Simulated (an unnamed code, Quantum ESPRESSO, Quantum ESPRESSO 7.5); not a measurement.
**Ballistic transmission: Mg chain with one Co atom in line**

Aim: the zero-bias transmission with pwcond for this junction: Mg chain with one Co atom in line.

Calculated with Quantum ESPRESSO 7.5; plane-wave DFT, LDA, GBRV ultrasoft pseudopotentials (cross-check by the unnamed code with PAW datasets).

### Step 1. The starting structure

The cell holds 11 atoms: 10 Mg and 1 Co. Cell: a = 7.500 Å, b = 7.500 Å, c = 32.047 Å, α = 90.0°, β = 90.0°, γ = 90.0°. Regions: left lead, 5 atoms (5 Mg); channel, 1 atom (1 Co); right lead, 5 atoms (5 Mg). Vacuum lies along a and b. The structure is stacked along c, and the current runs across the ab planes.

### Step 2. SCF with pw.x

One periodic cell holds a stretch of lead, the junction and more lead; the atoms stay as built.

scf.in reads:

```
&control
  prefix = 'scf'
  outdir = './out'
  pseudo_dir = './pseudo'
  calculation = 'scf'
  tprnfor = .true.
/
&system
  ibrav = 0
  nat = 11
  ntyp = 2
  ecutwfc = 34
  ecutrho = 170
  occupations = 'smearing'
  smearing = 'mv'
  degauss = 0.01
  nspin = 2
  starting_magnetization(2) = 0.33
/
&electrons
  conv_thr = 1e-07
  mixing_beta = 0.25
  electron_maxstep = 120
  mixing_mode = 'local-TF'
/
ATOMIC_SPECIES
  Mg  24.3050  mg_lda_v1.4.uspp.F.UPF
  Co  58.9332  co_lda_v1.2.uspp.F.UPF
CELL_PARAMETERS angstrom
  7.50000000000000 0.00000000000000 0.00000000000000
  0.00000000000000 7.50000000000000 0.00000000000000
  0.00000000000000 0.00000000000000 32.04740000000000
ATOMIC_POSITIONS crystal
  Mg  0.500000000000 0.500000000000 0.000000000000
  Mg  0.500000000000 0.500000000000 0.093611338205
  Mg  0.500000000000 0.500000000000 0.187222676411
  Mg  0.500000000000 0.500000000000 0.280834014616
  Mg  0.500000000000 0.500000000000 0.374445352821
  Co  0.500000000000 0.500000000000 0.453194330897
  Mg  0.500000000000 0.500000000000 0.531943308974
  Mg  0.500000000000 0.500000000000 0.625554647179
  Mg  0.500000000000 0.500000000000 0.719165985384
  Mg  0.500000000000 0.500000000000 0.812777323589
  Mg  0.500000000000 0.500000000000 0.906388661795
K_POINTS automatic
  1 1 3 0 0 0
```

Launch:

```console
$ OMP_NUM_THREADS=1 mpirun -n 4 pw.x -nk 1 -in scf.in > scf.out
```

Log:

```text
Program PWSCF v.7.5 starts
[citation notice left out]

     Parallel version (MPI & OpenMP), running on       4 processor cores
     Number of MPI processes:                 4
     Threads/MPI process:                     1

     MPI processes distributed on     1 nodes
[...]
Current dimensions of program PWSCF are:
     Max number of different atomic species (ntypx) = 10
     Max number of k-points (npk) =  40000
     Max angular momentum in pseudopotentials (lmaxx) =  4
     Message from routine setup:
     using ibrav=0 with symmetry is DISCOURAGED, use correct ibrav instead

     R & G space division:  proc/nbgrp/npool/nimage =       4
     Subspace diagonalization in iterative solution of the eigenvalue problem:
     a serial algorithm will be used

     Parallelization info
     --------------------
     sticks:   dense  smooth     PW     G-vecs:    dense   smooth      PW
     Min         677     544    138               113875    81438   10378
     Max         678     545    139               113900    81453   10391
     Sum        2709    2177    553               455527   325777   41537

     Using Slab Decomposition

     bravais-lattice index     =            0
     lattice parameter (alat)  =      14.1729  a.u.
     unit-cell volume          =   12164.9948 (a.u.)^3
     number of atoms/cell      =           11
     number of atomic types    =            2
     number of electrons       =       117.00
     number of Kohn-Sham states=           71
     kinetic-energy cutoff     =      34.0000  Ry
     charge density cutoff     =     170.0000  Ry
     scf convergence threshold =      1.0E-07
     mixing beta               =       0.2500
     number of iterations used =            8  local-TF  mixing
     Exchange-correlation= SLA  PZ   NOGX NOGC
                           (   1   1   0   0   0   0   0)

     celldm(1)=  14.172946  celldm(2)=   0.000000  celldm(3)=   0.000000
     celldm(4)=   0.000000  celldm(5)=   0.000000  celldm(6)=   0.000000

     crystal axes: (cart. coord. in units of alat)
               a(1) = (   1.000000   0.000000   0.000000 )
               a(2) = (   0.000000   1.000000   0.000000 )
               a(3) = (   0.000000   0.000000   4.272987 )

     reciprocal axes: (cart. coord. in units 2 pi/alat)
               b(1) = (  1.000000  0.000000  0.000000 )
               b(2) = (  0.000000  1.000000  0.000000 )
               b(3) = (  0.000000  0.000000  0.234028 )

     PseudoPot. # 1 for Mg read from file:
     ./pseudo/mg_lda_v1.4.uspp.F.UPF
     Pseudo is Ultrasoft, Zval = 10.0
     Generated by new atomic code, or converted to UPF format
     Using radial grid of  821 points,  7 beta functions with:
                l(1) =   0
                l(2) =   0
                l(3) =   0
                l(4) =   1
                l(5) =   1
                l(6) =   2
                l(7) =   2
     Q(r) pseudized with  8 coefficients,  rinner =    1.200   1.200   1.200
                                                       1.200   1.200

     PseudoPot. # 2 for Co read from file:
     ./pseudo/co_lda_v1.2.uspp.F.UPF
     Pseudo is Ultrasoft + core correction, Zval = 17.0
     Generated by new atomic code, or converted to UPF format
     Using radial grid of  863 points,  6 beta functions with:
                l(1) =   0
                l(2) =   0
                l(3) =   1
                l(4) =   1
                l(5) =   2
                l(6) =   2
     Q(r) pseudized with  8 coefficients,  rinner =    1.200   1.200   1.200
                                                       1.200   1.200

     atomic species   valence    mass     pseudopotential
     Mg               10.00    24.30500     Mg( 1.00)
     Co               17.00    58.93320     Co( 1.00)

     Starting magnetic structure
     atomic species   magnetization
     Mg              0.000
     Co              0.330

      8 Sym. Ops. (no inversion) found

   Cartesian axes

     site n.     atom                  positions (alat units)
         1        Mg     tau(   1) = (   0.5000000   0.5000000   0.0000000  )
         2        Mg     tau(   2) = (   0.5000000   0.5000000   0.4000000  )
         3        Mg     tau(   3) = (   0.5000000   0.5000000   0.8000000  )
         4        Mg     tau(   4) = (   0.5000000   0.5000000   1.2000000  )
         5        Mg     tau(   5) = (   0.5000000   0.5000000   1.6000000  )
         6        Co     tau(   6) = (   0.5000000   0.5000000   1.9364933  )
         7        Mg     tau(   7) = (   0.5000000   0.5000000   2.2729867  )
         8        Mg     tau(   8) = (   0.5000000   0.5000000   2.6729867  )
         9        Mg     tau(   9) = (   0.5000000   0.5000000   3.0729867  )
        10        Mg     tau(  10) = (   0.5000000   0.5000000   3.4729867  )
        11        Mg     tau(  11) = (   0.5000000   0.5000000   3.8729867  )

     number of k points=     2  Marzari-Vanderbilt smearing, width (Ry)=  0.0100
                       cart. coord. in units 2pi/alat
        k(    1) = (   0.0000000   0.0000000   0.0000000), wk =   0.3333333
        k(    2) = (   0.0000000   0.0000000   0.0780094), wk =   0.6666667

     Dense  grid:   455527 G-vectors     FFT dimensions: (  60,  60, 256)

     Smooth grid:   325777 G-vectors     FFT dimensions: (  54,  54, 225)

     Estimated max dynamical RAM per process >     606.98 MB

     Estimated total dynamical RAM >       2.37 GB

     Check: negative core charge=   -0.000002
     Generating pointlists ...
     new r_m :   0.1388 (alat units)  1.9673 (a.u.) for type    1
     new r_m :   0.1388 (alat units)  1.9673 (a.u.) for type    2

     Initial potential from superposition of free atoms

     starting charge     112.9980, renormalised to     117.0000

     negative rho (up, down):  3.567E-04 9.633E-05
     Starting wfcs are   63 randomized atomic wfcs +    8 random wfcs

     total cpu time spent up to now is        3.4 secs

     per-process dynamical memory:   172.3 Mb

     Self-consistent Calculation

     iteration #  1     ecut=    34.00 Ry     beta= 0.25
     Davidson diagonalization with overlap
     ethr =  1.00E-02,  avg # of iterations =  7.5

     negative rho (up, down):  5.859E-02 7.591E-03

     total cpu time spent up to now is       15.1 secs

     total energy              =   -1549.12858553 Ry
     estimated scf accuracy    <      29.77001064 Ry

     total magnetization       =     0.86 Bohr mag/cell
     absolute magnetization    =     4.60 Bohr mag/cell

     iteration #  2     ecut=    34.00 Ry     beta= 0.25
[...]
total magnetization       =     1.71 Bohr mag/cell
     absolute magnetization    =     2.11 Bohr mag/cell

     iteration # 89     ecut=    34.00 Ry     beta= 0.25
[...]
negative rho (up, down):  4.604E-08 1.842E-07

[...]
total energy              =   -1547.61291847 Ry
     estimated scf accuracy    <       0.00000298 Ry

     total magnetization       =     1.71 Bohr mag/cell
     absolute magnetization    =     2.11 Bohr mag/cell

     iteration # 90     ecut=    34.00 Ry     beta= 0.25
[...]
negative rho (up, down):  6.292E-08 1.966E-07

[...]
total energy              =   -1547.61291880 Ry
     estimated scf accuracy    <       0.00000357 Ry

     total magnetization       =     1.71 Bohr mag/cell
     absolute magnetization    =     2.12 Bohr mag/cell

     iteration # 91     ecut=    34.00 Ry     beta= 0.25
[...]
negative rho (up, down):  6.932E-08 2.049E-07

[...]
total energy              =   -1547.61291929 Ry
     estimated scf accuracy    <       0.00000086 Ry

     total magnetization       =     1.71 Bohr mag/cell
     absolute magnetization    =     2.11 Bohr mag/cell

     iteration # 92     ecut=    34.00 Ry     beta= 0.25
[...]
negative rho (up, down):  6.049E-08 2.029E-07

[...]
total energy              =   -1547.61291932 Ry
     estimated scf accuracy    <       0.00000140 Ry

     total magnetization       =     1.71 Bohr mag/cell
     absolute magnetization    =     2.11 Bohr mag/cell

     iteration # 93     ecut=    34.00 Ry     beta= 0.25
[...]
negative rho (up, down):  6.716E-08 2.098E-07

[...]
total energy              =   -1547.61291931 Ry
     estimated scf accuracy    <       0.00000098 Ry

     total magnetization       =     1.71 Bohr mag/cell
     absolute magnetization    =     2.12 Bohr mag/cell

     iteration # 94     ecut=    34.00 Ry     beta= 0.25
[...]
negative rho (up, down):  7.194E-08 2.176E-07

     Magnetic moment per site  (integrated on atomic sphere of radius R)
     atom   1 (R=0.139)  charge=  8.4377  magn= -0.0005
     atom   2 (R=0.139)  charge=  8.4380  magn= -0.0006
     atom   3 (R=0.139)  charge=  8.4382  magn= -0.0008
     atom   4 (R=0.139)  charge=  8.4362  magn= -0.0019
     atom   5 (R=0.139)  charge=  8.4525  magn= -0.0137
     atom   6 (R=0.139)  charge= 15.4907  magn=  1.7720
     atom   7 (R=0.139)  charge=  8.4527  magn= -0.0137
     atom   8 (R=0.139)  charge=  8.4363  magn= -0.0019
     atom   9 (R=0.139)  charge=  8.4382  magn= -0.0008
     atom  10 (R=0.139)  charge=  8.4379  magn= -0.0006
     atom  11 (R=0.139)  charge=  8.4376  magn= -0.0005

[...]
End of self-consistent calculation

 ------ SPIN UP ------------

          k = 0.0000 0.0000 0.0000 ( 40761 PWs)   bands (ev):

   -95.8046 -77.9694 -77.9690 -77.9682 -77.9675 -77.9537 -77.9536 -77.8722
   -77.8721 -77.2601 -77.2601 -59.7347 -59.7347 -59.0597 -45.4336 -45.4336
   -45.4330 -45.4330 -45.4323 -45.4323 -45.4315 -45.4315 -45.4173 -45.4173
   -45.4173 -45.4173 -45.3439 -45.3376 -45.3343 -45.3343 -45.3342 -45.3342
   -45.3283 -45.3191 -45.3120 -45.3111 -45.2359 -45.2357 -44.7179 -44.7179
   -44.7178 -44.7178 -44.6355 -44.6349  -5.2584  -5.0961  -4.9276  -4.5600
    -4.5465  -3.8798  -3.7933  -3.2091  -3.1705  -2.9659  -2.8224  -2.8224
    -2.7995  -2.7342  -1.7149  -1.4151  -1.1415  -1.1415  -0.9750  -0.9750
    -0.7579  -0.7579  -0.4310  -0.4310  -0.2385  -0.2385  -0.1049

          k = 0.0000 0.0000 0.0780 ( 40728 PWs)   bands (ev):

   -95.8046 -77.9694 -77.9690 -77.9682 -77.9675 -77.9537 -77.9536 -77.8722
   -77.8721 -77.2601 -77.2600 -59.7347 -59.7347 -59.0598 -45.4336 -45.4336
   -45.4330 -45.4330 -45.4323 -45.4323 -45.4315 -45.4315 -45.4173 -45.4173
   -45.4173 -45.4173 -45.3438 -45.3375 -45.3343 -45.3343 -45.3342 -45.3342
   -45.3283 -45.3192 -45.3121 -45.3111 -45.2359 -45.2358 -44.7180 -44.7180
   -44.7178 -44.7178 -44.6354 -44.6349  -5.2564  -5.1094  -4.8815  -4.7120
    -4.3516  -4.1076  -3.5376  -3.2089  -3.2028  -3.1704  -2.8459  -2.8223
    -2.8223  -2.4211  -2.0222  -1.1408  -1.1408  -1.1308  -0.9799  -0.9799
    -0.7400  -0.7400  -0.4881  -0.4881  -0.4285  -0.1286  -0.1286

 ------ SPIN DOWN ----------

          k = 0.0000 0.0000 0.0000 ( 40761 PWs)   bands (ev):

   -93.7075 -77.9696 -77.9692 -77.9685 -77.9677 -77.9540 -77.9540 -77.8730
   -77.8730 -77.2669 -77.2669 -57.5739 -57.5739 -57.3495 -45.4339 -45.4339
   -45.4333 -45.4333 -45.4326 -45.4326 -45.4318 -45.4318 -45.4178 -45.4178
   -45.4178 -45.4178 -45.3441 -45.3379 -45.3354 -45.3354 -45.3353 -45.3353
   -45.3286 -45.3194 -45.3123 -45.3114 -45.2368 -45.2366 -44.7262 -44.7262
   -44.7261 -44.7261 -44.6423 -44.6416  -5.2595  -5.0996  -4.9108  -4.5687
    -4.4635  -3.8064  -3.7999  -2.8117  -2.8012  -1.6926  -1.6005  -1.6005
    -1.4253  -1.3112  -1.3053  -1.2982  -1.1434  -1.1434  -0.9750  -0.9750
    -0.7636  -0.7636  -0.4262  -0.4262  -0.2375  -0.2375  -0.1047

          k = 0.0000 0.0000 0.0780 ( 40728 PWs)   bands (ev):

   -93.7075 -77.9696 -77.9692 -77.9685 -77.9677 -77.9540 -77.9540 -77.8730
   -77.8730 -77.2669 -77.2668 -57.5739 -57.5739 -57.3495 -45.4339 -45.4339
   -45.4333 -45.4333 -45.4325 -45.4325 -45.4317 -45.4317 -45.4178 -45.4178
   -45.4177 -45.4177 -45.3440 -45.3378 -45.3353 -45.3353 -45.3353 -45.3353
   -45.3286 -45.3194 -45.3125 -45.3114 -45.2367 -45.2367 -44.7262 -44.7262
   -44.7260 -44.7260 -44.6422 -44.6416  -5.2579  -5.1091  -4.8779  -4.6700
    -4.3094  -4.0719  -3.5011  -3.1683  -2.4184  -2.0119  -1.6004  -1.6004
    -1.3111  -1.3058  -1.2981  -1.1420  -1.1420  -1.1343  -0.9827  -0.9827
    -0.7401  -0.7401  -0.4914  -0.4914  -0.4134  -0.1216  -0.1216

     the Fermi energy is    -1.3037 ev

!    total energy              =   -1547.61291940 Ry
     estimated scf accuracy    <       0.00000004 Ry
     smearing contrib. (-TS)   =      -0.00440037 Ry
     internal energy E=F+TS    =   -1547.60851903 Ry

     The total energy is F=E-TS. E is the sum of the following terms:
     one-electron contribution =   -2209.13777843 Ry
     hartree contribution      =    1050.83847436 Ry
     xc contribution           =    -194.47427427 Ry
     ewald contribution        =    -194.83494069 Ry

     total magnetization       =     1.71 Bohr mag/cell
     absolute magnetization    =     2.11 Bohr mag/cell

     convergence has been achieved in  94 iterations

     negative rho (up, down):  7.194E-08 2.176E-07

     Forces acting on atoms (cartesian axes, Ry/au):

     atom    1 type  1   force =     0.00000000    0.00000000   -0.00019601
     atom    2 type  1   force =     0.00000000    0.00000000   -0.00043917
     atom    3 type  1   force =     0.00000000    0.00000000    0.00013113
     atom    4 type  1   force =     0.00000000    0.00000000    0.00309231
     atom    5 type  1   force =     0.00000000    0.00000000    0.01061116
     atom    6 type  2   force =     0.00000000    0.00000000   -0.00000670
     atom    7 type  1   force =     0.00000000    0.00000000   -0.01060858
     atom    8 type  1   force =     0.00000000    0.00000000   -0.00308450
     atom    9 type  1   force =     0.00000000    0.00000000   -0.00013665
     atom   10 type  1   force =     0.00000000    0.00000000    0.00044498
     atom   11 type  1   force =     0.00000000    0.00000000    0.00019203

     Total force =     0.015643     Total SCF correction =     0.000409

[...]
=------------------------------------------------------------------------------=
   JOB DONE.
=------------------------------------------------------------------------------=
```

It took 14 min on 4 MPI ranks of Arm Neoverse V2, shared host; peak memory 2.5 GiB.

Numbers from this step:

- free energy: -21056.3465 eV
- Fermi energy: -1.304 eV
- magnetization: 1.71 μB
- absolute magnetization: 2.11 μB

The program's own clock; routines nest. Time by routine:

| routine | wall time (s) | calls |
| --- | --- | --- |
| PWSCF | 812.2 | 1 |
| electrons | 806.6 | 1 |
| c_bands | 479.1 | 94 |
| cegterg | 464.7 | 376 |
| h_psi | 312.9 | 1369 |
| fftw | 257.6 | 141288 |
| vloc_psi | 225.6 | 1369 |
| sum_band | 193.5 | 94 |
| newd | 75.19 | 95 |
| calbec | 64 | 1761 |
| mix_rho | 55.49 | 94 |
| h_psi:calbec | 43.52 | 1369 |
| add_vuspsi | 43.05 | 1369 |
| s_psi | 42.99 | 1369 |

The run needed 94 iterations to bring the estimated error under 1e-07 Ry; the largest force on any atom, held or free, is 0.27 eV/Å. The cell keeps a moment of 1.7 μB.

(Part 1 of 4 ends here.)

[Logs are printed without paths, hosts, clocks, repeated set-up lines and the standing remarks that a program may print on its own settings, such as how far it seeks lower states.]

[Hosts, paths, dates, database ids (printed as entryN), source tags and the programs' standing remarks are cut or masked in the printed files.]

[Maps of the electrostatic potential energy from the unnamed code leave out the sawtooth potential of an applied field or a dipole correction, so their vacuum need not be flat; planar profiles and work functions include it.]
